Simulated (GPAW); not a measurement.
Entries from a set of simulations; values are calculated unless marked as measured.

Work function of 2H-WSeTe monolayer at several levels. The cell holds 3 atoms: 1 Te, 1 W and 1 Se. Its edges and angles: a = 3.433 Å, b = 3.433 Å, c = 21.495 Å, α = 90.0°, β = 90.0°, γ = 120.0°. Vacuum lies along c. The calculation used GPAW, PAW setups; slab in vacuum (and 2 further levels or steps) in GPAW 26.7.0, with mode pw, cutoff 400 eV, PBE, k mesh (9, 9), fermi-dirac smearing, smearing width 0.05 eV, nbands 160, dipole on, probe 6.8 Å, vac 9 Å in one of its runs. The work function, upper and lower face (Fermi level placed in the gap by the smearing) is 4.603 and 3.923 eV and the ionisation energy from the upper face (highest filled level on the mesh) is 5.28 eV. The electron affinity from the upper face (lowest empty Kohn-Sham level on the mesh) is 3.92 eV. The dipole along the normal is -0.0386 e Å. It took 9 runs, 9 min in all on 1 thread of Arm Neoverse V1, shared host (the runs of this entry). With plane waves and PBE the ionisation energy from the upper face is 5.28 eV and the Kohn-Sham electron affinity 3.92 eV. The two faces differ by 0.68 eV, the step that the slab's dipole makes (e p/(ε0 A) gives 0.68 eV), so the dipole layer is needed. The levels nearest the Fermi level on the mesh lie 1.36 eV apart, so the slab is gapped there: the smearing puts the Fermi level inside the gap, and from either face the ionisation energy is the work function plus 0.68 eV. Both are Kohn-Sham levels on the mesh, and semilocal gaps are too small, so the affinity tends to come out too large and the ionisation energy too small. Work functions of a gapped slab move with the place of the Fermi level in the gap; over the runs without a planted fault the highest filled level on the mesh lies 5.18 (revPBE) to 5.66 eV (vdW-DF2) under the upper vacuum level. The relaxation of atoms and cell ran in a fully periodic cell without the dipole layer, so the atoms of this polar layer felt a small spurious field. The layer's cell and atoms come from the relaxation; spin-orbit coupling and temperature are left out.

```xyz
3
Lattice="3.4326 0.0000 0.0000 -1.7163 2.9727 0.0000 0.0000 0.0000 21.4955" Properties=species:S:1:pos:R:3
Te    0.0000    1.9818    9.0000
W     0.0000    0.0000   10.8694
Se    0.0000    1.9818   12.4955
```

[Logs are printed without paths, hosts, clocks, repeated set-up lines and the standing remarks that a program may print on its own settings, such as how far it seeks lower states.]

[Hosts, paths, dates, database ids (printed as entryN), source tags and the programs' standing remarks are cut or masked in the printed files.]
